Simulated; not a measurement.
# Simulated STM of honeycomb BAs on Ti(0001)

What would an STM show on honeycomb BAs on Ti(0001) at several biases?

Method: plane-wave DFT, PBE-D3(BJ), built-in PAW, in the first sound run; inputs show where later runs differ.

## Step 1: The structure

The cell holds 22 atoms: 16 Ti, 3 As and 3 B. Cell: a = 5.872 Å, b = 5.872 Å, c = 26.327 Å, α = 90.0°, β = 90.0°, γ = 120.0°. Vacuum lies along c.

## Step 2: Relaxing the slab

The structure is relaxed first, because levels and dipoles at a surface follow the positions of the outer atoms.

input.yaml

```yaml
crystal:
  lattice:
    - [5.8716522377, 0.0, 0.0]
    - [-2.9358261188, 5.085, 0.0]
    - [0.0, 0.0, 26.3269]
  atoms:
    - { symbol: Ti, position: [0.16666667, 0.33333333, 0.322863687] }
    - { symbol: Ti, position: [0.16666667, 0.83333333, 0.322863687] }
    - { symbol: Ti, position: [0.66666667, 0.33333333, 0.322863687] }
    - { symbol: Ti, position: [0.66666667, 0.83333333, 0.322863687] }
    - { symbol: Ti, position: [0.0, 0.0, 0.4118335239] }
    - { symbol: Ti, position: [0.0, 0.5, 0.4118335239] }
    - { symbol: Ti, position: [0.5, 0.0, 0.4118335239] }
    - { symbol: Ti, position: [0.5, 0.5, 0.4118335239] }
    - { symbol: Ti, position: [0.16666667, 0.33333333, 0.5008033608] }
    - { symbol: Ti, position: [0.16666667, 0.83333333, 0.5008033608] }
    - { symbol: Ti, position: [0.66666667, 0.33333333, 0.5008033608] }
    - { symbol: Ti, position: [0.66666667, 0.83333333, 0.5008033608] }
    - { symbol: Ti, position: [0.0, 0.0, 0.5897731978] }
    - { symbol: Ti, position: [0.0, 0.5, 0.5897731978] }
    - { symbol: Ti, position: [0.5, 0.0, 0.5897731978] }
    - { symbol: Ti, position: [0.5, 0.5, 0.5897731978] }
    - { symbol: As, position: [0.5, 0.5, 0.677136313] }
    - { symbol: As, position: [0.83333333, 0.16666667, 0.677136313] }
    - { symbol: As, position: [0.16666667, 0.83333334, 0.677136313] }
    - { symbol: B, position: [0.5, 0.83333334, 0.677136313] }
    - { symbol: B, position: [0.83333333, 0.5, 0.677136313] }
    - { symbol: B, position: [0.16666667, 0.16666667, 0.677136313] }
kpoints:
  mp_grid: { grid: [6, 6, 1] }
hamiltonian:
  xc: pbe
  dispersion: d3bj
scf:
  occupations: { method: fermi_dirac, width: 0.1 }
  convergence: { dr2_threshold: 1.0e-08 }
efield:
  axis: 3
  dipole_correction: true
  ramp_position: 0.97
  ramp_width: 0.06
relax:
  f_tol: 0.015
  max_steps: 90
  constraints: [{ sites: [0, 1, 2, 3, 4, 5, 6, 7] }]
output:
  write_potential: true
  write_density: true
  volumetric_format: npy
```

On the command line:

```
$ dft run input.yaml --threads 4 --pin off --max-ram 12288MiB --backend cpu --events-out ev --progress --plain --runs-dir out
```

Numbers of over 12 decimals in the logs are rounded to 6 here.

The program printed:

```text
Engine: dft, aarch64-unknown-linux-gnu
Pseudopotentials: kind: paw
Pseudopotential: Ti, paw, valence charge 12, recommended cutoff 420 eV (normal), Ti.paw
Pseudopotential: As, paw, valence charge 15, recommended cutoff 420 eV (normal), As.paw
Pseudopotential: B, paw, valence charge 3, recommended cutoff 420 eV (normal), B.paw
Functional definition: PBE
  parameter kappa = 0.804
  parameter beta = 0.066725
  exchange = pbe_x(kappa = kappa, mu = beta*pi^2/3)
  correlation = pbe_c(beta = beta)
Crystal: 22 atoms, lattice volume = 786.052 Å³
Basis set: ecut = 420 eV, 15267 PW (Γ), exchange–correlation on 80×80×360 points (8 copies of the dense FFT grid, shifted against one another)
Bands: 148, of which v1, the nominal top of the filled ones, is band 123 counted from 1 (122 counted from 0)
Symmetry: 3 space group operations
Space group: P3 (ITA 143), of the structure as read, at distance tolerance 9.2e-5 Å
k-points: 8 of 36 (time reversal used)
Non-local potential: Ti, projectors of the file, l = 0: 3, l = 1: 2, l = 2: 3, l = 3: 1
Non-local potential: As, projectors of the file, l = 0: 2, l = 1: 2, l = 2: 3, l = 3: 1
Non-local potential: B, projectors of the file, l = 0: 2, l = 1: 2, l = 2: 1
PAW form: soft (Blöchl's): semilocal exchange-correlation on the pseudo side does not see the compensation charge
PAW one-centre angular grid: Ti, 590 points (default); XC on 64 Gauss nodes
PAW one-centre angular grid: As, 590 points (default); XC on 64 Gauss nodes
PAW one-centre angular grid: B, 110 points (default); XC on 64 Gauss nodes
Initial density: superposition of atomic densities (neutral atoms: chi_scale 0, normalization atom), corrected by the library's trained network
Initial wavefunctions: pseudopotential atomic-orbital guess
Functional: x = pbe(κ = 0.804, μ = 0.219515), c = pbe(β = 0.066725)
SCF iter   1: F=—  HF=-55034.521961 eV  |F-HF|=—  |Δ(HF+E_count)|=         —  Δρ=7.47e-3  dr2=5.54e0  ethr=1.77e-3  p=-0.037 e·Å  D=-8.60e-3 V/Å  ΔV_dip=0.23 eV  dr2_dipole=2.45e0  V_vac-E_F(+/−)=4.31/4.08 eV  ⟨swp⟩=9.8  Hψ=5477  notcnv=0
efield: sawtooth ramp at fractional position 0.9700 (set: `efield.ramp_position`, or a place that a band, a saddle search or an elastic batch's reference lends), width 0.0600; the density the first Hamiltonian is built on has a dipole p = -0.037 e·Å; the dipole correction subtracts the counter field D = -8.60e-3 V/Å, which shifts the + side's vacuum level by +0.23 eV against the − side's; the planar-averaged density in the ramp window peaks in size at 6.9e-5 e/Å³
preconditioner: auto → LDOS  [metal: Δε(μ)=0.047 eV  Ē_g=3.821 eV  σ=0.100 eV  W_gap=0.12  n_scr=138 (ndim 8)  ℏωp=12.4 eV  f_vac=0.502  D(μ)=27.85/eV (n_scr^D=230)  β→1.0]
SCF iter   2: F=—  HF=-55034.410631 eV  |F-HF|=—  |Δ(HF+E_count)|=   1.11e-1  Δρ=2.45e-3  dr2=1.17e-1  ethr=1.77e-3  p=0.070 e·Å  D=1.61e-2 V/Å  ΔV_dip=-0.42 eV  dr2_dipole=1.57e-2  V_vac-E_F(+/−)=3.96/4.38 eV  ⟨swp⟩=2.5  Hψ=1423  notcnv=0
SCF iter   3: F=—  HF=-55034.406833 eV  |F-HF|=—  |Δ(HF+E_count)|=   3.80e-3  Δρ=7.89e-4  dr2=7.76e-3  ethr=4.77e-5  p=0.048 e·Å  D=1.10e-2 V/Å  ΔV_dip=-0.29 eV  dr2_dipole=6.53e-4  V_vac-E_F(+/−)=4.10/4.39 eV  ⟨swp⟩=2.6  Hψ=2169  notcnv=0
SCF iter   4: F=—  HF=-55034.405383 eV  |F-HF|=—  |Δ(HF+E_count)|=   1.45e-3  Δρ=2.27e-4  dr2=1.48e-3  ethr=3.15e-6  p=0.058 e·Å  D=1.34e-2 V/Å  ΔV_dip=-0.35 eV  dr2_dipole=1.09e-4  V_vac-E_F(+/−)=4.05/4.41 eV  ⟨swp⟩=3.0  Hψ=2417  notcnv=0
SCF iter   5: F=—  HF=-55034.405328 eV  |F-HF|=—  |Δ(HF+E_count)|=   5.42e-5  Δρ=1.05e-4  dr2=1.30e-4  ethr=6.02e-7  p=0.055 e·Å  D=1.27e-2 V/Å  ΔV_dip=-0.34 eV  dr2_dipole=2.26e-5  V_vac-E_F(+/−)=4.08/4.41 eV  ⟨swp⟩=2.2  Hψ=1649  notcnv=0
SCF iter   6: F=—  HF=-55034.405365 eV  |F-HF|=—  |Δ(HF+E_count)|=   3.69e-5  Δρ=4.37e-5  dr2=2.47e-5  ethr=5.30e-8  p=0.057 e·Å  D=1.30e-2 V/Å  ΔV_dip=-0.34 eV  dr2_dipole=6.02e-6  V_vac-E_F(+/−)=4.08/4.42 eV  ⟨swp⟩=2.0  Hψ=1635  notcnv=0
SCF iter   7: F=—  HF=-55034.405554 eV  |F-HF|=—  |Δ(HF+E_count)|=   1.89e-4  Δρ=1.99e-5  dr2=6.22e-6  ethr=1.00e-8  p=0.057 e·Å  D=1.32e-2 V/Å  ΔV_dip=-0.35 eV  dr2_dipole=1.23e-7  V_vac-E_F(+/−)=4.08/4.42 eV  ⟨swp⟩=2.1  Hψ=2079  notcnv=0
SCF iter   8: F=—  HF=-55034.405717 eV  |F-HF|=—  |Δ(HF+E_count)|=   1.63e-4  Δρ=6.83e-6  dr2=9.33e-7  ethr=2.53e-9  p=0.058 e·Å  D=1.33e-2 V/Å  ΔV_dip=-0.35 eV  dr2_dipole=2.48e-7  V_vac-E_F(+/−)=4.08/4.42 eV  ⟨swp⟩=2.2  Hψ=2042  notcnv=0
SCF iter   9: F=—  HF=-55034.405718 eV  |F-HF|=—  |Δ(HF+E_count)|=   2.97e-7  Δρ=2.40e-6  dr2=1.12e-7  ethr=3.79e-10  p=0.058 e·Å  D=1.33e-2 V/Å  ΔV_dip=-0.35 eV  dr2_dipole=1.05e-8  V_vac-E_F(+/−)=4.08/4.42 eV  ⟨swp⟩=2.9  Hψ=2316  notcnv=0
SCF iter  10: F=-55034.405718 eV  HF=-55034.405718 eV  |F-HF|=2.01e-8  |Δ(HF+E_count)|=   6.94e-8  Δρ=7.85e-7  dr2=8.21e-9  ethr=4.07e-12  p=0.058 e·Å  D=1.33e-2 V/Å  ΔV_dip=-0.35 eV  dr2_dipole=2.21e-10  V_vac-E_F(+/−)=4.08/4.43 eV  ⟨swp⟩=8.8  Hψ=8905  notcnv=0
SCF 1 converged in 10 iterations: F = -55034.405718 eV  dr2 = 8.21e-9
  greatest PAW one-centre occupation: 0.999 electrons in one spin orbital (limit 2), on the As atom at site 16 (counted from 0), in its partial waves of l = 2
relax step   1: F+E_penalty+E_count = -55034.40571774 eV  Δ(F+E_penalty+E_count) = +0.000e0 eV  max|allowed force component| = 3.527e0 eV/Å  Δτ_max = 0.0000 Å  (10 SCF iters, accepted)
Initial density: handed on by an earlier stage of this run
Initial wavefunctions: those handed on with the density
iter 1 solved again at ethr=2.97e-3 eV; its pass at ethr=3.10e-3 eV (dr2=7.31e0 eV) is discarded
SCF iter   1: F=—  HF=-55035.664729 eV  |F-HF|=—  |Δ(HF+E_count)|=         —  Δρ=1.29e-2  dr2=7.45e0  ethr=2.97e-3  p=0.058 e·Å  D=1.33e-2 V/Å  ΔV_dip=-0.35 eV  dr2_dipole=1.02e0  V_vac-E_F(+/−)=4.13/4.48 eV  ⟨swp⟩=1.0  Hψ=4236  notcnv=0
efield: sawtooth ramp at fractional position 0.9700 (set: `efield.ramp_position`, or a place that a band, a saddle search or an elastic batch's reference lends), width 0.0600; the density the first Hamiltonian is built on has a dipole p = 0.058 e·Å; the dipole correction subtracts the counter field D = 1.33e-2 V/Å, which shifts the + side's vacuum level by -0.35 eV against the − side's; the planar-averaged density in the ramp window peaks in size at 4.8e-6 e/Å³
preconditioner: auto → LDOS  [metal: Δε(μ)=0.011 eV  Ē_g=3.860 eV  σ=0.100 eV  W_gap=0.03  n_scr=138 (ndim 8)  ℏωp=12.4 eV  f_vac=0.507  D(μ)=26.76/eV (n_scr^D=206)  β→1.0]
[...]
relax step   7: F+E_penalty+E_count = -55037.19931070 eV  Δ(F+E_penalty+E_count) = -1.085e-2 eV  max|allowed force component| = 3.209e-2 eV/Å  Δτ_max = 0.0262 Å  (8 SCF iters, accepted)
[...]
relax step   8: F+E_penalty+E_count = -55037.20051370 eV  Δ(F+E_penalty+E_count) = -1.203e-3 eV  max|allowed force component| = 2.696e-2 eV/Å  Δτ_max = 0.0159 Å  (7 SCF iters, accepted)
[...]
relax step   9: F+E_penalty+E_count = -55037.20063541 eV  Δ(F+E_penalty+E_count) = -1.217e-4 eV  max|allowed force component| = 1.657e-2 eV/Å  Δτ_max = 0.0049 Å  (6 SCF iters, accepted)
SCF iter   1: F=—  HF=-55037.200373 eV  |F-HF|=—  |Δ(HF+E_count)|=         —  Δρ=8.84e-5  dr2=1.40e-4  ethr=5.11e-7  p=-0.009 e·Å  D=-2.14e-3 V/Å  ΔV_dip=0.06 eV  dr2_dipole=1.28e-6  V_vac-E_F(+/−)=4.49/4.43 eV  ⟨swp⟩=2.0  Hψ=1830  notcnv=0
efield: sawtooth ramp at fractional position 0.9700 (set: `efield.ramp_position`, or a place that a band, a saddle search or an elastic batch's reference lends), width 0.0600; the density the first Hamiltonian is built on has a dipole p = -0.009 e·Å; the dipole correction subtracts the counter field D = -2.14e-3 V/Å, which shifts the + side's vacuum level by +0.06 eV against the − side's; the planar-averaged density in the ramp window peaks in size at 3.8e-6 e/Å³
preconditioner: auto → LDOS  [metal: Δε(μ)=0.023 eV  Ē_g=3.696 eV  σ=0.100 eV  W_gap=0.06  n_scr=138 (ndim 8)  ℏωp=12.4 eV  f_vac=0.506  D(μ)=25.64/eV (n_scr^D=176)  β→1.0]
SCF iter   2: F=—  HF=-55037.200361 eV  |F-HF|=—  |Δ(HF+E_count)|=   1.19e-5  Δρ=4.68e-5  dr2=3.72e-5  ethr=5.68e-8  p=-0.010 e·Å  D=-2.27e-3 V/Å  ΔV_dip=0.06 eV  dr2_dipole=2.94e-6  V_vac-E_F(+/−)=4.49/4.43 eV  ⟨swp⟩=2.0  Hψ=1755  notcnv=0
SCF iter   3: F=—  HF=-55037.200540 eV  |F-HF|=—  |Δ(HF+E_count)|=   1.79e-4  Δρ=9.70e-6  dr2=2.86e-6  ethr=1.51e-8  p=-0.009 e·Å  D=-2.16e-3 V/Å  ΔV_dip=0.06 eV  dr2_dipole=2.94e-9  V_vac-E_F(+/−)=4.49/4.43 eV  ⟨swp⟩=2.5  Hψ=1855  notcnv=0
SCF iter   4: F=—  HF=-55037.200677 eV  |F-HF|=—  |Δ(HF+E_count)|=   1.38e-4  Δρ=2.60e-6  dr2=1.66e-7  ethr=1.16e-9  p=-0.010 e·Å  D=-2.19e-3 V/Å  ΔV_dip=0.06 eV  dr2_dipole=5.29e-8  V_vac-E_F(+/−)=4.49/4.43 eV  ⟨swp⟩=2.8  Hψ=2261  notcnv=0
SCF iter   5: F=-55037.200677 eV  HF=-55037.200677 eV  |F-HF|=7.12e-9  |Δ(HF+E_count)|=   9.95e-9  Δρ=6.68e-7  dr2=8.32e-9  ethr=4.07e-12  p=-0.009 e·Å  D=-2.18e-3 V/Å  ΔV_dip=0.06 eV  dr2_dipole=2.73e-9  V_vac-E_F(+/−)=4.49/4.43 eV  ⟨swp⟩=8.8  Hψ=8719  notcnv=0
SCF 10 converged in 5 iterations: F = -55037.200677 eV  dr2 = 8.32e-9
relax step  10: F+E_penalty+E_count = -55037.20067748 eV  Δ(F+E_penalty+E_count) = -4.207e-5 eV  max|allowed force component| = 7.558e-4 eV/Å  Δτ_max = 0.0017 Å  (5 SCF iters, accepted)
NSCF: frozen V_eff on 8 k-points
the band table was solved once a step of the walk had ended and its energy, with any forces and stress, was formed, with the checks that follow a solve (4714 applications of the Hamiltonian). They found nothing against the state; the energy, forces and stress were not computed again (output.eigenvalues in the input reference)
SCF converged after 5 iterations
Free energy (F): -55037.200677 eV
Harris-Foulkes:  -55037.200677 eV  (|F-HF|=7.12e-9)
Internal energy: -55036.348862 eV  (E = F + TS)
E sigma→0 (E₀):  -55036.774770 eV
Entropy (-TS):   -0.851815 eV (-38.719 meV/atom)
Fermi energy:    3.494170 eV
Dipole field:    D = -0.002149 V/Å  (p = -0.009334 e·Å, saw-weighted, corrected)
Work function:   Φ+ = 4.4880 eV   Φ− = 4.4314 eV
Levels:          The Fermi level and band energies are counted from a zero that moves with the ramp; work functions are not
--- Per-component energies (eV) ---
  E_band       = -5440.762315
  E_kinetic    = 4807.061074
  E_local      = -273168.827635  (includes V_loc(G=0)·N_el)
  E_nonlocal   = -1841.825625
  E_hartree    = 134555.247528
  E_xc         = -1889.259260
  E_vxc        = -2297.523881  (∫ρ·V_xc dr)
  E_paw        = -22505.299989  (= ΣΔE_a)
  E_vpaw       = -2050.186925  (= ΣTr[D̂ρ^β])
  E_aug_tail   = 0.001909  (compensation charges beyond the density's cutoff)
  E_efield     = 0.000010  (sawtooth field / dipole correction)
  E_vefield    = 0.037888  (∫n·V_field dr)
  E_ewald      = 105016.206003
  E_disp       = -9.652879  (pairwise vdW)
  E_smearing   = -0.851815  (= −TS)
  E_closure    = -0.000000  (closes the sum)
  Σ components = -55037.200677   (vs F -55037.200677, Δ=0.00e0)
--- Forces (eV/Å), atoms counted from 1 ---
  atom   1  Ti    -0.00760968     0.00463550     0.64758582
  atom   2  Ti     0.00000000     0.00000000     0.61528813
  atom   3  Ti    -0.00020962    -0.00890792     0.64758582
  atom   4  Ti     0.00781930     0.00427243     0.64758582
  atom   5  Ti    -0.01632370    -0.01260771    -0.66342873
  atom   6  Ti     0.01908045    -0.00783289    -0.66342873
  atom   7  Ti    -0.00275674     0.02044060    -0.66342873
  atom   8  Ti    -0.00000000    -0.00000000    -0.56785504
  atom   9  Ti    -0.00023630    -0.00012821     0.00007740
  atom  10  Ti     0.00000000     0.00000000    -0.00029682
  atom  11  Ti     0.00022918    -0.00014054     0.00007740
  atom  12  Ti     0.00000712     0.00026875     0.00007740
  atom  13  Ti    -0.00014377    -0.00005023     0.00017412
  atom  14  Ti     0.00011538    -0.00009939     0.00017412
  atom  15  Ti     0.00002839     0.00014962     0.00017412
  atom  16  Ti    -0.00000000     0.00000000     0.00050160
  atom  17  As     0.00000000    -0.00000000    -0.00062296
  atom  18  As    -0.00000000     0.00000000    -0.00011096
  atom  19  As    -0.00000000    -0.00000000    -0.00070426
  atom  20  B      0.00050453    -0.00058143     0.00018173
  atom  21  B     -0.00075580    -0.00014622     0.00018173
  atom  22  B      0.00025127     0.00072765     0.00018173
  max |Σ_I F_I| component: 2.93e-5 eV/Å
--- Band table (eV; the first three rows and the last of 8) ---
  k-point 0: bands = [... 119 lower, 3.7646, 3.7778, 3.7778, 3.8334, 4.0266, 4.1044, 4.1793, 4.1793, ... 21 higher]
  k-point 1: bands = [... 119 lower, 3.6829, 3.6924, 3.6984, 3.7043, 3.7951, 3.9582, 4.0190, 4.0240, ... 21 higher]
  k-point 2: bands = [... 119 lower, 3.2827, 3.4586, 3.4812, 3.5359, 3.5558, 3.6522, 3.7141, 3.7282, ... 21 higher]
  k-point 7: bands = [... 119 lower, 3.0410, 3.0579, 3.1256, 3.1515, 3.2234, 3.2291, 3.4463, 3.5529, ... 21 higher]
--- Relaxed structure (10 steps of the walk, 10 accepted, 0 SCFs on fresh bases) ---
  F+E_penalty+E_count = -55037.20067748 eV   max|allowed force component| = 7.558e-4 eV/Å
  atoms:
    - { symbol: Ti, position: [0.166667, 0.333333, 0.322864] }
    - { symbol: Ti, position: [0.166667, 0.833333, 0.322864] }
    - { symbol: Ti, position: [0.666667, 0.333333, 0.322864] }
    - { symbol: Ti, position: [0.666667, 0.833333, 0.322864] }
    - { symbol: Ti, position: [-4.2053902667250795e-17, 3.532527802335576e-17, 0.4118335239] }
    - { symbol: Ti, position: [2.7755575615628914e-17, 0.500000, 0.4118335239] }
    - { symbol: Ti, position: [0.500000, 3.532527802254796e-17, 0.4118335239] }
    - { symbol: Ti, position: [0.5, 0.5, 0.4118335239] }
    - { symbol: Ti, position: [0.170396, 0.331214, 0.499644] }
    - { symbol: Ti, position: [0.166667, 0.833333, 0.497939] }
    - { symbol: Ti, position: [0.668786, 0.339182, 0.499644] }
    - { symbol: Ti, position: [0.660818, 0.829604, 0.499644] }
    - { symbol: Ti, position: [-0.00960402, -0.0059438, 0.583180] }
    - { symbol: Ti, position: [0.0059438, 0.496340, 0.583180] }
    - { symbol: Ti, position: [0.503660, 0.00960402, 0.583180] }
    - { symbol: Ti, position: [0.5, 0.5, 0.590293] }
    - { symbol: As, position: [0.5, 0.5, 0.694890] }
    - { symbol: As, position: [0.833333, 0.166667, 0.668339] }
    - { symbol: As, position: [0.166667, 0.833333, 0.669603] }
    - { symbol: B, position: [0.497480, 0.795541, 0.652338] }
    - { symbol: B, position: [0.798060, 0.502520, 0.652338] }
    - { symbol: B, position: [0.204459, 0.201940, 0.652338] }
```

Elapsed: 5.7 min, on 4 threads of Arm Neoverse V1, shared host; peak memory 2.6 GiB; 21 min of CPU time.

Step by step:

```tsv
step	energy less that of the first step (eV)	largest force component (eV/Å)
1	0.0000	3.5270
2	-0.9824	2.2907
3	-1.9059	1.6933
4	-2.6438	0.4294
5	-2.7252	0.5252
6	-2.7827	0.1827
7	-2.7936	0.0321
8	-2.7948	0.0270
9	-2.7949	0.0166
10	-2.7950	0.0008
```

The run keeps the 3 symmetry operations that it works with, so distortions that break them were not tested.

The atoms that moved most (Å):

```tsv
atom	dx	dy	dz	length
B20	0.096	-0.192	-0.653	0.687
B21	-0.215	0.013	-0.653	0.687
B22	0.118	0.179	-0.653	0.687
As17	0.000	0.000	0.467	0.467
As18	0.000	0.000	-0.232	0.232
As19	0.000	0.000	-0.198	0.198
Ti13	-0.039	-0.030	-0.174	0.180
Ti15	-0.007	0.049	-0.174	0.180
```

Numbers from this step:

- energy at zero smearing: -55036.7748 eV
- work function, upper face: 4.488 eV
- work function, lower face: 4.431 eV
- dipole along the normal: -0.009334 e·Å
- step between the vacuum levels: 0.05658 eV

The relaxation took 10 steps and lowered the energy by 2.8 eV; the largest force on the free atoms ends at 7.6e-4 eV/Å.

The work function of the upper face is 4.49 eV.

(Continued in part 2 of 4.)

[Logs are printed without paths, hosts, clocks, repeated set-up lines and the standing remarks that a program may print on its own settings, such as how far it seeks lower states.]

[Hosts, paths, dates, database ids (printed as entryN), source tags and the programs' standing remarks are cut or masked in the printed files.]
